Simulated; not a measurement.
## GaN (honeycomb monolayer): converging the G0W0 gap

How do accuracy and time trade against each other in G0W0 on GaN (honeycomb monolayer)?

Method: G0W0 on PBE, plane waves, PAW; PAW set soft_1.

## (1) The starting structure

The cell holds 2 atoms: 1 Ga and 1 N. Its edges and angles: a = 3.207 Å, b = 3.207 Å, c = 23.200 Å, α = 90.0°, β = 90.0°, γ = 120.0°. Vacuum lies along c.

The structure was relaxed with PBE-D3(BJ). The runs that relaxed it are not among those shown. The Coulomb interaction is cut off across the vacuum.

## (2) 101 empty bands, screening to 36 eV

Now the one-shot GW correction: screening in the RPA, then the self-energy of the levels asked for. This step takes PAW set soft_1 files.

The input, input.yaml:

```yaml
crystal:
  lattice:
    - [3.2065914218, 0.0, 0.0]
    - [-1.6032957109, 2.7769896309, 0.0]
    - [0.0, 0.0, 23.2]
  atoms:
    - { symbol: Ga, position: [0.3333333333, 0.6666666667, 0.5] }
    - { symbol: "N", position: [0.6666666667, 0.3333333333, 0.5] }
  periodic: [true, true, false]
kpoints:
  mp_grid: { grid: [6, 6, 1] }
hamiltonian:
  xc: pbe
  pseudopotentials: { kind: paw, paw: { folder: soft_1 } }
scf:
  occupations: { method: fixed }
gw:
  n_empty_bands: 101
  ecut_chi: 36
  qp_bands: [v2, c2]
  qp_kpoints: band_edges
  screening: { model: contour_deformation }
```

Command:

```
> dft run input.yaml --threads 4 --pin off --max-ram 17510MiB --backend cpu --events-out ev --progress --plain --runs-dir out
```

Numbers of over 12 decimals in the logs are rounded to 6 here.

The program printed:

```text
Engine: dft, aarch64-unknown-linux-gnu
Pseudopotentials: kind: paw
Pseudopotential: Ga, paw, valence charge 13, recommended cutoff 420 eV (normal), soft_1/Ga.paw
Pseudopotential: N, paw, valence charge 5, recommended cutoff 420 eV (normal), soft_1/N.paw
Functional definition: PBE
  parameter kappa = 0.804
  parameter beta = 0.066725
  exchange = pbe_x(kappa = kappa, mu = beta*pi^2/3)
  correlation = pbe_c(beta = beta)
Crystal: 2 atoms, lattice volume = 206.588 Å³
Basis set: ecut = 420 eV, 4085 PW (Γ)
Bands: 13, of which v1, the nominal top of the filled ones, is band 9 counted from 1 (8 counted from 0)
Symmetry: 12 space group operations
Space group: P-6m2 (ITA 187), of the structure as read, at distance tolerance 5.9e-5 Å
k-points: 7 of 36 (time reversal used)
Non-local potential: Ga, projectors of the file, l = 0: 2, l = 1: 2, l = 2: 3, l = 3: 1
Non-local potential: N, projectors of the file, l = 0: 2, l = 1: 2, l = 2: 1
PAW form: soft (Blöchl's): semilocal exchange-correlation on the pseudo side does not see the compensation charge
PAW one-centre angular grid: Ga, 590 points (default); XC on 64 Gauss nodes
PAW one-centre angular grid: N, 110 points (default); XC on 64 Gauss nodes
Initial density: superposition of atomic densities (neutral atoms: chi_scale 0, normalization atom)
Initial wavefunctions: pseudopotential atomic-orbital guess
Functional: x = pbe(κ = 0.804, μ = 0.219515), c = pbe(β = 0.066725)
SCF iter   1: F=—  HF=-4170.036658 eV  |F-HF|=—  |Δ(HF+E_count)|=         —  Δρ=6.18e-2  dr2=1.02e1  ethr=3.10e-3  ⟨swp⟩=6.1  Hψ=542  notcnv=0  defer=14
preconditioner: auto → none  [insulator: Δε(μ)=4.347 eV  Ē_g=16.966 eV  n_scr=12 (ndim 8)  ℏωp=11.0 eV  f_vac=0.785  ε∞_Penn≈1.4]
SCF iter   2: F=—  HF=-4168.226701 eV  |F-HF|=—  |Δ(HF+E_count)|=    1.81e0  Δρ=4.72e-2  dr2=3.99e0  ethr=3.10e-3  ⟨swp⟩=4.0  Hψ=294  notcnv=0  defer=13
SCF iter   3: F=—  HF=-4167.222530 eV  |F-HF|=—  |Δ(HF+E_count)|=    1.00e0  Δρ=9.66e-3  dr2=1.15e-1  ethr=3.10e-3  ⟨swp⟩=3.1  Hψ=251  notcnv=0  defer=14
SCF iter   4: F=—  HF=-4167.224257 eV  |F-HF|=—  |Δ(HF+E_count)|=   1.73e-3  Δρ=4.01e-3  dr2=3.05e-2  ethr=6.41e-4  ⟨swp⟩=3.0  Hψ=199  notcnv=0  defer=14
SCF iter   5: F=—  HF=-4167.209228 eV  |F-HF|=—  |Δ(HF+E_count)|=   1.50e-2  Δρ=1.29e-3  dr2=4.95e-3  ethr=1.70e-4  ⟨swp⟩=2.7  Hψ=197  notcnv=0  defer=14
SCF iter   6: F=—  HF=-4167.207856 eV  |F-HF|=—  |Δ(HF+E_count)|=   1.37e-3  Δρ=6.58e-4  dr2=1.07e-3  ethr=2.75e-5  ⟨swp⟩=2.0  Hψ=137  notcnv=0  defer=14
SCF iter   7: F=—  HF=-4167.207602 eV  |F-HF|=—  |Δ(HF+E_count)|=   2.54e-4  Δρ=1.91e-4  dr2=8.15e-5  ethr=5.95e-6  ⟨swp⟩=2.9  Hψ=154  notcnv=0  defer=14
SCF iter   8: F=—  HF=-4167.207584 eV  |F-HF|=—  |Δ(HF+E_count)|=   1.79e-5  Δρ=2.82e-5  dr2=1.49e-6  ethr=4.53e-7  ⟨swp⟩=2.6  Hψ=156  notcnv=0  defer=14
SCF iter   9: F=-4167.207584 eV  HF=-4167.207584 eV  |F-HF|=5.39e-8  |Δ(HF+E_count)|=   5.67e-7  Δρ=6.86e-6  dr2=5.56e-8  ethr=5.56e-10  ⟨swp⟩=8.9  Hψ=655  notcnv=0
SCF 1 converged in 9 iterations: F = -4167.207584 eV  dr2 = 5.56e-8
  greatest PAW one-centre occupation: 0.996 electrons in one spin orbital (limit 2), on the Ga atom at site 0 (counted from 0), in its partial waves of l = 2
NSCF: frozen V_eff on 7 k-points
G₀W₀ screening: q 1/7
[... further progress lines ...]
SCF converged after 9 iterations
Free energy (F): -4167.207584 eV
Harris-Foulkes:  -4167.207584 eV  (|F-HF|=5.39e-8)
Internal energy: -4167.207584 eV  (E = F + TS)
E sigma→0 (E₀):  -4167.207584 eV
Fermi energy:    -5.286996 eV
--- Per-component energies (eV) ---
  E_band       = -269.152825
  E_kinetic    = 238.457107
  E_local      = -18844.535126  (includes V_loc(G=0)·N_el)
  E_nonlocal   = -55.962790
  E_hartree    = 9477.171986
  E_xc         = -121.263730
  E_vxc        = -129.303266  (∫ρ·V_xc dr)
  E_paw        = -2122.358845  (= ΣΔE_a)
  E_vpaw       = -432.146819  (= ΣTr[D̂ρ^β])
  E_aug_tail   = 0.000674  (compensation charges beyond the density's cutoff)
  E_ewald      = 7261.283140
  E_smearing   = -0.000000  (= −TS)
  E_closure    = 0.000000  (closes the sum)
  Σ components = -4167.207584   (vs F -4167.207584, Δ=0.00e0)
--- Band table (eV; the first three rows and the last of 7) ---
  k-point 0: bands = [... 5 lower, -17.7424, -7.8717, -5.5715, -5.5715, -3.1022, -0.5199 (-0.5237°), -0.1317, 0.6290]
  k-point 1: bands = [... 5 lower, -17.5876, -7.4428, -7.4366, -6.0817, -1.8605, -0.1746 (-0.1760°), 0.5208, 1.0562]
  k-point 2: bands = [... 5 lower, -17.0615, -10.0520, -6.9669, -6.3721, -0.4695, 0.0060, 1.8255, 2.2727]
  k-point 6: bands = [... 5 lower, -16.2023, -10.8403, -9.5423, -5.2870, -0.2059, 2.1341, 3.5958, 4.0781]
  ° read free of the cell's end (the report's vacuum.weakly_bound_levels)
--- G₀W₀: contour deformation, 6 samples at zero and on the imaginary axis and 3 off it, 36 q-points, 101 empty bands' worth ---
  eigenvalues of the whole cell's RPA ε∞ on this k-mesh (on a slab, of 1 + 4πα/V) = 1.1018, 1.8373, 1.8373; static W/v taken at q = 0 is 0.706355
  bands read: the sum over 110 bands ends inside a degenerate multiplet in 1 slot, whose members it reads at an even weight; the widest, k=0: bands 110 to 111 (counted from 1) at 1/2 each
  gw.qp_kpoints: band_edges: 7 of 7 stored k-points solved, in 1 pass; an edge of the gap read off the rows below is read off those points alone
  `?` marks the rows in doubt; gw_qp.tsv's column doubts and the gw_qp event give each row's grounds
    ik  band        ε_KS         Σx   Σc(E_QP)       V_xc       Z   E_QP_lin       E_QP  E_QP is
     0     8     -5.5715   -24.4921     3.1620   -20.6687  0.7583    -6.2451    -6.2328  root
     0     9     -5.5715   -24.4921     3.1620   -20.6687  0.7583    -6.2451    -6.2328  root
     0    10     -3.1022    -8.5962    -2.7521   -12.4581  0.8075    -1.9560    -1.9924  root
     0    11     -0.5199    -2.1764    -1.3283    -4.0969  0.8656     0.0762     0.0723  root
     1     8     -7.4366   -23.2496     3.3011   -19.1080  0.7418    -8.3034    -8.2771  root
     1     9     -6.0817   -23.7879     3.2648   -19.8435  0.7536    -6.7749    -6.7612  root
     1    10     -1.8605    -7.9888    -2.5720   -11.6827  0.8035    -0.6992    -0.7385  root
     1    11     -0.1746    -3.1232    -1.6447    -5.5506  0.8468     0.6195     0.6081  root
     2     8     -6.9669   -22.6319     3.4741   -18.4752  0.7438    -7.6642    -7.6495  root
     2     9     -6.3721   -19.1473     3.3170   -14.9297  0.7341    -7.3025    -7.2727  root
     2    10     -0.4695    -7.7432    -3.0934   -12.1066  0.7933     0.8599     0.8006  root
     2    11      0.0060    -5.8367    -2.7388    -9.7643  0.7930     1.2435     1.1948  root
     3     8     -7.3635   -22.0913     3.5694   -17.8521  0.7394    -8.0479    -8.0332  root
     3     9     -5.6277   -20.4819     3.3048   -16.4098  0.7392    -6.4143    -6.3950  root
     3    10     -0.5095    -5.2782    -3.0008    -9.3603  0.7984     0.6097     0.5718  root
     3    11     -0.0201    -9.1554    -3.4618   -14.0518  0.7872     1.4965     1.4145  root
     4     8     -7.2091   -22.3245     3.4453   -18.1450  0.7413    -7.9612    -7.9433  root
     4     9     -6.6834   -18.7454     3.3632   -14.4402  0.7306    -7.6599    -7.6254  root
     4    10     -0.5207    -6.7731    -2.7639   -10.6783  0.7983     0.6658     0.6206  root
     4    11      0.1199    -5.3251    -2.4736    -8.9370  0.8010     1.2999     1.2582  root
     5     8     -8.2947   -21.2708     3.6895   -16.8234  0.7263    -9.0752    -9.0526  root
     5     9     -5.6765   -20.2898     3.2757   -16.2313  0.7394    -6.4796    -6.4594  root
     5    10     -0.2266    -5.6156    -3.0397    -9.8198  0.7921     0.9852     0.9379  root
     5    11      0.9469    -8.4489    -3.4971   -13.3892  0.7699     2.4945     2.3902  root ?
     6     8     -9.5423   -20.1225     4.0376   -15.2757  0.6995   -10.3836   -10.3515  root
     6     9     -5.2870   -21.1012     3.2892   -17.1124  0.7410    -6.0018    -5.9866  root
     6    10     -0.2059    -5.2416    -3.2507    -9.6645  0.7906     1.0140     0.9662  root
     6    11      2.1341    -9.4711    -4.1397   -15.2785  0.7459     4.0075     3.8016  root ?
```

It took 8.1 s on 4 threads of Arm Neoverse V2, shared host; peak memory 0.72 GiB.

Numbers from this step:

```yaml
bands_summed: 110
plane_waves_in_the_screening_matrix: 113
q_points_in_the_mesh: 36
g0w0_gap_on_the_mesh: 3.994 eV
k_of_the_valence_top: 0.3333, 0.3333, 0
k_of_the_conduction_bottom: 0, 0, 0
starting_gap_on_the_mesh: 2.185 eV
z_at_the_valence_top: 0.7410
z_at_the_conduction_bottom: 0.8075
least_direct_g0w0_gap_on_the_computed_points: 4.240 eV
```

The gap on the mesh goes from 2.18 eV to 3.99 eV, a correction of +1.81 eV. Between the two edge states, bare exchange in place of the xc potential would open the gap by 7.85 eV, and correlation takes back 6.04 eV.

## (3) 245 empty bands, screening to 65 eV

Another rung: the empty bands reach about as high as the screening cutoff, so the two stay in balance.

input.yaml, as its differences from that of step 2:

```diff
@@ -16,5 +16,6 @@
   occupations: { method: fixed }
+  convergence: { dr2_threshold: 1.0e-10 }
 gw:
-  n_empty_bands: 101
-  ecut_chi: 36
+  n_empty_bands: 245
+  ecut_chi: 65.0
   qp_bands: [v2, c2]
```

The program printed:

```text
[...]
Crystal: 2 atoms, lattice volume = 206.588 Å³
Basis set: ecut = 420 eV, 4085 PW (Γ)
Bands: 13, of which v1, the nominal top of the filled ones, is band 9 counted from 1 (8 counted from 0)
[... 1 set-up line as in the run before ...]
[...]
k-points: 7 of 36 (time reversal used)
[...]
SCF iter   1: F=—  HF=-4170.036658 eV  |F-HF|=—  |Δ(HF+E_count)|=         —  Δρ=6.18e-2  dr2=1.02e1  ethr=3.10e-3  ⟨swp⟩=6.1  Hψ=542  notcnv=0  defer=14
[...]
SCF iter  11: F=-4167.207584 eV  HF=-4167.207584 eV  |F-HF|=6.00e-11  |Δ(HF+E_count)|=  7.42e-10  Δρ=2.09e-7  dr2=7.77e-11  ethr=1.00e-12  ⟨swp⟩=9.0  Hψ=626  notcnv=0
SCF 1 converged in 11 iterations: F = -4167.207584 eV  dr2 = 7.77e-11
[...]
NSCF: frozen V_eff on 7 k-points
G₀W₀ screening: q 1/7
[... further progress lines ...]
SCF converged after 11 iterations
Free energy (F): -4167.207584 eV
[...]
Internal energy: -4167.207584 eV  (E = F + TS)
E sigma→0 (E₀):  -4167.207584 eV
Fermi energy:    -5.287048 eV
[...]
--- Band table (eV; the first three rows and the last of 7) ---
  k-point 0: bands = [... 5 lower, -17.7423, -7.8718, -5.5716, -5.5716, -3.1024, -0.5201 (-0.5238°), -0.1319, 0.6289]
  k-point 1: bands = [... 5 lower, -17.5875, -7.4429, -7.4367, -6.0818, -1.8606, -0.1747 (-0.1761°), 0.5206, 1.0561]
  k-point 2: bands = [... 5 lower, -17.0615, -10.0521, -6.9670, -6.3722, -0.4696, 0.0059, 1.8253, 2.2726]
  k-point 6: bands = [... 5 lower, -16.2023, -10.8404, -9.5425, -5.2870, -0.2061, 2.1340, 3.5956, 4.0779]
  ° read free of the cell's end (the report's vacuum.weakly_bound_levels)
[...]
0     8     -5.5716   -24.4921     2.9801   -20.6688  0.7523    -6.4352    -6.4148  root
     0     9     -5.5716   -24.4921     2.9801   -20.6688  0.7523    -6.4352    -6.4148  root
     0    10     -3.1024    -8.5962    -2.8082   -12.4582  0.8033    -2.0179    -2.0486  root
     0    11     -0.5201    -2.1763    -1.3745    -4.0969  0.8656     0.0291     0.0260  root
     1     8     -7.4367   -23.2496     3.1584   -19.1080  0.7373    -8.4545    -8.4199  root
     1     9     -6.0818   -23.7879     3.0714   -19.8436  0.7484    -6.9776    -6.9546  root
     1    10     -1.8606    -7.9888    -2.6612   -11.6827  0.8003    -0.7969    -0.8279  root
     1    11     -0.1747    -3.1231    -1.7179    -5.5505  0.8458     0.5426     0.5347  root
[...]
5    11      0.9468    -8.4488    -3.6581   -13.3892  0.7668     2.2938     2.2292  root
     6     8     -9.5425   -20.1224     3.8321   -15.2756  0.6998   -10.6085   -10.5571  root
     6     9     -5.2870   -21.1011     3.1310   -17.1124  0.7339    -6.1680    -6.1447  root
     6    10     -0.2061    -5.2417    -3.4734    -9.6645  0.7885     0.7716     0.7434  root
     6    11      2.1340    -9.4711    -4.3544   -15.2785  0.7390     3.7297     3.5870  root ?
```

Run time: 30 s. Hardware: 4 threads; peak memory 1.5 GiB; 1.9 min of CPU time.

This step gave:

```yaml
bands_summed: 254
plane_waves_in_the_screening_matrix: 235
q_points_in_the_mesh: 36
g0w0_gap_on_the_mesh: 4.096 eV
k_of_the_valence_top: 0.3333, 0.3333, 0
k_of_the_conduction_bottom: 0, 0, 0
starting_gap_on_the_mesh: 2.185 eV
z_at_the_valence_top: 0.7339
z_at_the_conduction_bottom: 0.8033
least_direct_g0w0_gap_on_the_computed_points: 4.366 eV
```

Against the run with 6×6×1 mesh, 101 empty bands, screening to 36 eV, PAW set soft_1 files, the gap moves by +0.10 eV.

## (4) Convergence and cost

Times are wall times on 4 threads of Arm Neoverse V2, shared host, good to a factor of about two.

```
 mesh           files            frequency  bands summed  cutoff (eV)  start (eV)  G0W0 (eV)   time  host memory (GiB)
6×6×1  PAW set soft_1  contour deformation           110           36       2.185      3.994  8.1 s               0.72
6×6×1  PAW set soft_1  contour deformation           254           65       2.185      4.096   30 s                1.5
```

How the two edges are built up, in eV (the quasiparticle level is the starting level plus Σx plus Σc less Vxc):

```
      run               edge  start      Σx     Σc     Vxc     Z     QP
110 bands        valence top  -5.29  -21.10   3.29  -17.11  0.74  -5.99
110 bands  conduction bottom  -3.10   -8.60  -2.75  -12.46  0.81  -1.99
254 bands        valence top  -5.29  -21.10   3.13  -17.11  0.73  -6.14
254 bands  conduction bottom  -3.10   -8.60  -2.81  -12.46  0.80  -2.05
```

## (5) What came out

| Quantity | Value |
| --- | --- |
| 110 bands, 36 eV | 3.994 eV |
| 254 bands, 65 eV | 4.096 eV |
| estimated limit in bands and cutoff | 4.17 eV |
| mesh and start | 6×6×1, PBE |

**Reading.** A line in one over the bands through the two rungs gives 4.17 eV, +0.08 eV from the top rung; with two points alone it is an unchecked estimate. The rungs stand 0.18 eV (110 bands) and 0.08 eV (254 bands) from it. From 110 to 254 bands the gap moves by +0.10 eV while the time grows 3.7-fold. Σc changes by −0.16 eV at the valence top and −0.06 eV at the conduction bottom, so the valence edge carries most of the change. The mesh in the plane is coarse for a sheet; gap and any exciton binding can still move on denser ones. The many-body steps are scalar-relativistic: spin-orbit coupling is not in them.

[Paths, hosts, dates, memory and timing lines, banners, echoed tables and standing remarks are left out of the program output.]

[Logs are printed without paths, hosts, clocks, repeated set-up lines and the standing remarks that a program may print on its own settings, such as how far it seeks lower states.]

[Runs of the session that timed out or met a known fault of the program may be left out.]

[Cells called generated may have been cut or substituted from an entry of the Crystallography Open Database or the Materials Project.]

[Hosts, paths, dates, database ids (printed as entryN), source tags and the programs' standing remarks are cut or masked in the printed files.]
